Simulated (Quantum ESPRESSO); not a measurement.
# InGaP2 (invented, CuAu-ordered zincblende type): band edges, effective masses and transport, part 6 of 8

Aim: where do the bands of InGaP2 (invented, CuAu-ordered zincblende type) have their extrema, how heavy are electrons and holes, and what Seebeck coefficient follows?

Quantum ESPRESSO 7.5; DFT PBE, scalar-relativistic, plane waves, GBRV ultrasoft pseudopotentials.

So far, gap on the ground-state mesh (eV): step 2 (a first look on a coarse mesh) 1.20; step 3 (relaxing the structure) 0.801. The relaxed cell has a = 4.032, c = 5.742 Å (conventional setting).

## Step 7: Locating the extrema

An extremum need not lie on a mesh point. Small steps around each candidate give slope and curvature, and a Newton step moves towards the true extremum.

bands.in

```
 &control
  verbosity = 'high'
    calculation='bands',
    prefix='x',
    outdir='./tmp',
    pseudo_dir='./pseudo',
 /
 &system
  nbnd = 31
    ibrav=0,
    nat=4,
    ntyp=3,
    ecutwfc=45.0,
    ecutrho=270.0,
    occupations='fixed',
 /
 &electrons
  diago_full_acc = .true.
  diago_thr_init = 1.0d-9
    conv_thr=1.0d-12,
    mixing_beta=0.7,
    electron_maxstep=100,
 /
ATOMIC_SPECIES
 Ga     69.7230  Ga.upf
 In    114.8180  In.upf
 P      30.9738  P.upf
CELL_PARAMETERS angstrom
     4.032183604    0.000000000    0.000000000
     0.000000000    4.032183604    0.000000000
     0.000000000    0.000000000    5.741520755
ATOMIC_POSITIONS crystal
 Ga     0.000000000   0.000000000   0.000000000
 In     0.500000000   0.500000000   0.500000000
 P      0.000000000   0.500000000   0.229195085
 P      0.500000000   0.000000000   0.770804915
K_POINTS crystal
 19
   0.428571429  0.428571429  0.000000000 1
   0.463685676  0.428571429  0.000000000 1
   0.428571429  0.463685676  0.000000000 1
   0.428571429  0.428571429  0.050000000 1
   0.453400951  0.453400951  0.000000000 1
   0.453400951  0.403741906  0.000000000 1
   0.453400951  0.428571429  0.035355339 1
   0.453400951  0.428571429 -0.035355339 1
   0.428571429  0.453400951  0.035355339 1
   0.428571429  0.453400951 -0.035355339 1
   0.393457181  0.428571429  0.000000000 1
   0.428571429  0.393457181  0.000000000 1
   0.428571429  0.428571429 -0.050000000 1
   0.403741906  0.403741906  0.000000000 1
   0.403741906  0.453400951  0.000000000 1
   0.403741906  0.428571429 -0.035355339 1
   0.403741906  0.428571429  0.035355339 1
   0.428571429  0.403741906 -0.035355339 1
   0.428571429  0.403741906  0.035355339 1
```

Run with:

```console
> OMP_NUM_THREADS=1 mpirun -n 4 pw.x -nk 4 -in bands.in > bands.out
```

Output:

```text
[banner, memory and clock lines left out]
Program PWSCF v.7.5

     Atomic positions and unit cell read from directory:
     ./tmp/x.save/

     Message from routine setup:
     using ibrav=0 with symmetry is DISCOURAGED, use correct ibrav instead

     G-vector sticks info

     bravais-lattice index     =            0
     lattice parameter (alat)  =       7.6197  a.u.
     unit-cell volume          =     629.9472 (a.u.)^3
     number of atoms/cell      =            4
     number of atomic types    =            3
     number of electrons       =        42.00
     number of Kohn-Sham states=           31
     kinetic-energy cutoff     =      45.0000  Ry
     charge density cutoff     =     270.0000  Ry
     Exchange-correlation=  SLA  PW   PBX  PBC
                           (   1   4   3   4   0   0   0)

     celldm(1)=   7.619723  celldm(2)=   0.000000  celldm(3)=   0.000000
     celldm(4)=   0.000000  celldm(5)=   0.000000  celldm(6)=   0.000000

     crystal axes: (cart. coord. in units of alat)
               a(1) = (   1.000000   0.000000   0.000000 )
               a(2) = (   0.000000   1.000000   0.000000 )
               a(3) = (   0.000000   0.000000   1.423923 )

     reciprocal axes: (cart. coord. in units 2 pi/alat)
               b(1) = (  1.000000  0.000000  0.000000 )
               b(2) = (  0.000000  1.000000  0.000000 )
               b(3) = (  0.000000  0.000000  0.702285 )

     PseudoPot. # 1 for Ga read from file:
     ./pseudo/Ga.upf
     Pseudo is Ultrasoft + core correction, Zval = 19.0
     Using radial grid of  871 points,  6 beta functions with:
                l(1) =   0
                l(2) =   0
                l(3) =   1
                l(4) =   1
                l(5) =   2
                l(6) =   2
     Q(r) pseudized with  8 coefficients,  rinner =    1.250   1.250   1.250
                                                       1.250   1.250

     PseudoPot. # 2 for In read from file:
     ./pseudo/In.upf
     Pseudo is Ultrasoft + core correction, Zval = 13.0
     Using radial grid of  889 points,  6 beta functions with:
                l(1) =   0
                l(2) =   0
                l(3) =   1
                l(4) =   1
                l(5) =   2
                l(6) =   2
     Q(r) pseudized with  6 coefficients,  rinner =    1.400   1.400   1.400
                                                       1.400   1.400

     PseudoPot. # 3 for P  read from file:
     ./pseudo/P.upf
     Pseudo is Ultrasoft + core correction, Zval =  5.0
     Using radial grid of  903 points,  6 beta functions with:
                l(1) =   0
                l(2) =   0
                l(3) =   1
                l(4) =   1
                l(5) =   2
                l(6) =   2
     Q(r) pseudized with  8 coefficients,  rinner =    1.300   1.300   1.300
                                                       1.300   1.300

     atomic species   valence    mass     pseudopotential
     Ga               19.00    69.72300     Ga( 1.00)
     In               13.00   114.81800     In( 1.00)
     P                 5.00    30.97380     P ( 1.00)

      8 Sym. Ops. (no inversion) found

   Cartesian axes

     site n.     atom                  positions (alat units)
         1        Ga     tau(   1) = (   0.0000000   0.0000000   0.0000000  )
         2        In     tau(   2) = (   0.5000000   0.5000000   0.7119617  )
         3        P      tau(   3) = (   0.0000000   0.5000000   0.3263563  )
         4        P      tau(   4) = (   0.5000000   0.0000000   1.0975672  )

   Crystallographic axes

     site n.     atom                  positions (cryst. coord.)
         1        Ga     tau(   1) = (  0.0000000  0.0000000  0.0000000  )
         2        In     tau(   2) = (  0.5000000  0.5000000  0.5000000  )
         3        P      tau(   3) = (  0.0000000  0.5000000  0.2291951  )
         4        P      tau(   4) = (  0.5000000  0.0000000  0.7708049  )

     number of k points=    19
                       cart. coord. in units 2pi/alat
        k(    1) = (   0.4285714   0.4285714   0.0000000), wk =   0.1052632
        k(    2) = (   0.4636857   0.4285714   0.0000000), wk =   0.1052632
        k(    3) = (   0.4285714   0.4636857   0.0000000), wk =   0.1052632
        k(    4) = (   0.4285714   0.4285714   0.0351142), wk =   0.1052632
        k(    5) = (   0.4534010   0.4534010   0.0000000), wk =   0.1052632
        k(    6) = (   0.4534010   0.4037419   0.0000000), wk =   0.1052632
        [...]

                       cryst. coord.
        k(    1) = (   0.4285714   0.4285714   0.0000000), wk =   0.1052632
        k(    2) = (   0.4636857   0.4285714   0.0000000), wk =   0.1052632
        k(    3) = (   0.4285714   0.4636857   0.0000000), wk =   0.1052632
        k(    4) = (   0.4285714   0.4285714   0.0500000), wk =   0.1052632
        k(    5) = (   0.4534010   0.4534010   0.0000000), wk =   0.1052632
        k(    6) = (   0.4534010   0.4037419   0.0000000), wk =   0.1052632
        [...]

     Dense  grid:    47117 G-vectors     FFT dimensions: (  40,  40,  60)

     Smooth grid:    25699 G-vectors     FFT dimensions: (  36,  36,  48)

     Dynamical RAM for                 wfc:       1.52 MB

     Dynamical RAM for     wfc (w. buffer):       1.52 MB

     Dynamical RAM for           str. fact:       2.16 MB

     Dynamical RAM for           local pot:       0.00 MB

     Dynamical RAM for          nlocal pot:       3.53 MB

     Dynamical RAM for                qrad:       3.96 MB

     Dynamical RAM for          rho,v,vnew:       4.35 MB

     Dynamical RAM for           G-vectors:       2.89 MB

     Dynamical RAM for          h,s,v(r/c):       0.18 MB

     Dynamical RAM for          <psi|beta>:       0.03 MB

     Dynamical RAM for                 psi:       3.04 MB

     Dynamical RAM for                hpsi:       3.04 MB

     Dynamical RAM for                spsi:       3.04 MB

     Dynamical RAM for      wfcinit/wfcrot:       3.06 MB

     Dynamical RAM for           addusdens:      34.33 MB

     The potential is recalculated from file :
     ./tmp/x.save/charge-density

     Starting wfcs are   29 randomized atomic wfcs +    2 random wfcs

     Band Structure Calculation
     Davidson diagonalization with overlap

     Computing kpt #:     1  of     5 on this pool

     Computing kpt #:     2  of     5 on this pool

     Computing kpt #:     3  of     5 on this pool

     Computing kpt #:     4  of     5 on this pool

     Computing kpt #:     5  of     5 on this pool

     ethr =  1.00E-09,  avg # of iterations = 38.8

     End of band structure calculation

          k = 0.4286 0.4286 0.0000 (  3230 PWs)   bands (ev):

   -87.1083 -87.0908 -87.0906  -7.5636  -7.5622  -7.4725  -7.4428  -7.4415
    -7.1727  -7.1685  -7.0479  -7.0439  -6.9779  -2.5258  -2.2609   0.5545
     1.5417   4.3289   4.4258   4.6584   4.7904   8.7347   9.0703   9.0860
     9.5409  15.7135  15.7368  16.1326  16.3880  16.4105  17.2479

          k = 0.4637 0.4286 0.0000 (  3234 PWs)   bands (ev):

   -87.1083 -87.0908 -87.0907  -7.5643  -7.5633  -7.4714  -7.4433  -7.4412
    -7.1726  -7.1692  -7.0490  -7.0412  -6.9771  -2.4234  -2.2828   0.4991
     1.4696   4.3669   4.4903   4.6139   4.7733   8.7497   8.9422   8.9990
     9.4252  15.8037  16.1680  16.3356  16.4853  16.6106  17.2242

          k = 0.4286 0.4637 0.0000 (  3234 PWs)   bands (ev):

   -87.1083 -87.0908 -87.0907  -7.5643  -7.5633  -7.4714  -7.4433  -7.4412
    -7.1726  -7.1692  -7.0490  -7.0412  -6.9771  -2.4234  -2.2828   0.4991
     1.4696   4.3669   4.4903   4.6139   4.7733   8.7497   8.9422   8.9990
     9.4252  15.8037  16.1680  16.3356  16.4853  16.6106  17.2242

          k = 0.4286 0.4286 0.0351 (  3233 PWs)   bands (ev):

   -87.1083 -87.0908 -87.0907  -7.5634  -7.5619  -7.4725  -7.4428  -7.4414
    -7.1731  -7.1689  -7.0479  -7.0439  -6.9779  -2.5225  -2.2604   0.5557
     1.5443   4.2443   4.4731   4.6469   4.7845   8.7804   8.9825   9.2076
     9.6123  15.6028  15.7305  15.9746  16.3009  16.5777  17.1816

     [... levels at further points cut ...]
          k = 0.4286 0.4037 0.0248 (  3225 PWs)   bands (ev):

   -87.1083 -87.0907 -87.0906  -7.5628  -7.5607  -7.4737  -7.4423  -7.4417
    -7.1737  -7.1673  -7.0468  -7.0466  -6.9787  -2.6051  -2.2637   0.6139
     1.6163   4.2334   4.4257   4.6760   4.8065   8.7753   9.0956   9.2722
     9.7025  15.3092  15.6096  15.8553  16.1250  16.4203  17.2185

     XML data file, pseudopotentials, collected wavefunctions
```

Elapsed: 9.6 s, on 4 MPI ranks of Arm Neoverse V1, shared host; peak memory 0.09 GiB.

## Step 8: Locating the extrema

bands.in

```
 &control
  verbosity = 'high'
    calculation='bands',
    prefix='x',
    outdir='./tmp',
    pseudo_dir='./pseudo',
 /
 &system
  nbnd = 31
    ibrav=0,
    nat=4,
    ntyp=3,
    ecutwfc=45.0,
    ecutrho=270.0,
    occupations='fixed',
 /
 &electrons
  diago_full_acc = .true.
  diago_thr_init = 1.0d-9
    conv_thr=1.0d-12,
    mixing_beta=0.7,
    electron_maxstep=100,
 /
ATOMIC_SPECIES
 Ga     69.7230  Ga.upf
 In    114.8180  In.upf
 P      30.9738  P.upf
CELL_PARAMETERS angstrom
     4.032183604    0.000000000    0.000000000
     0.000000000    4.032183604    0.000000000
     0.000000000    0.000000000    5.741520755
ATOMIC_POSITIONS crystal
 Ga     0.000000000   0.000000000   0.000000000
 In     0.500000000   0.500000000   0.500000000
 P      0.000000000   0.500000000   0.229195085
 P      0.500000000   0.000000000   0.770804915
K_POINTS crystal
 19
   0.449429302  0.449429302  0.000000000 1
   0.461134052  0.449429302  0.000000000 1
   0.449429302  0.461134052  0.000000000 1
   0.449429302  0.449429302  0.016666667 1
   0.457705810  0.457705810  0.000000000 1
   0.457705810  0.441152795  0.000000000 1
   0.457705810  0.449429302  0.011785113 1
   0.457705810  0.449429302 -0.011785113 1
   0.449429302  0.457705810  0.011785113 1
   0.449429302  0.457705810 -0.011785113 1
   0.437724553  0.449429302  0.000000000 1
   0.449429302  0.437724553  0.000000000 1
   0.449429302  0.449429302 -0.016666667 1
   0.441152795  0.441152795  0.000000000 1
   0.441152795  0.457705810  0.000000000 1
   0.441152795  0.449429302 -0.011785113 1
   0.441152795  0.449429302  0.011785113 1
   0.449429302  0.441152795 -0.011785113 1
   0.449429302  0.441152795  0.011785113 1
```

Output:

```text
[banner, memory and clock lines left out]
Program PWSCF v.7.5

     Atomic positions and unit cell read from directory:
     ./tmp/x.save/

     Message from routine setup:
     using ibrav=0 with symmetry is DISCOURAGED, use correct ibrav instead

     G-vector sticks info

     bravais-lattice index     =            0
     lattice parameter (alat)  =       7.6197  a.u.
     unit-cell volume          =     629.9472 (a.u.)^3
     number of atoms/cell      =            4
     number of atomic types    =            3
     number of electrons       =        42.00
[...]
9.3547  16.1024  16.2266  16.4741  16.6233  16.6690  17.1909

          k = 0.4494 0.4494 0.0117 (  3230 PWs)   bands (ev):

[...]
9.3933  16.0493  16.0904  16.3768  16.5804  16.6476  17.2018

     [... levels at further points cut ...]
          k = 0.4494 0.4412 0.0083 (  3228 PWs)   bands (ev):

[...]
-7.1722  -7.1696  -7.0491  -7.0409  -6.9770  -2.4287  -2.2673   0.4888
     1.4661   4.3605   4.4872   4.6246   4.7745   8.7338   8.9361   9.0009
     9.4182  15.9591  16.0513  16.3395  16.5408  16.6048  17.2123

     XML data file, pseudopotentials, collected wavefunctions
```

The job ended after 9 s (4 MPI ranks; peak memory 0.09 GiB).

[end of part 6 of 8]

[Launcher and loader lines and one remark on files are left out of these logs.]

[Logs are printed without paths, hosts, clocks, repeated set-up lines and the standing remarks that a program may print on its own settings, such as how far it seeks lower states.]

[Hosts, paths, dates, database ids (printed as entryN), source tags and the programs' standing remarks are cut or masked in the printed files.]
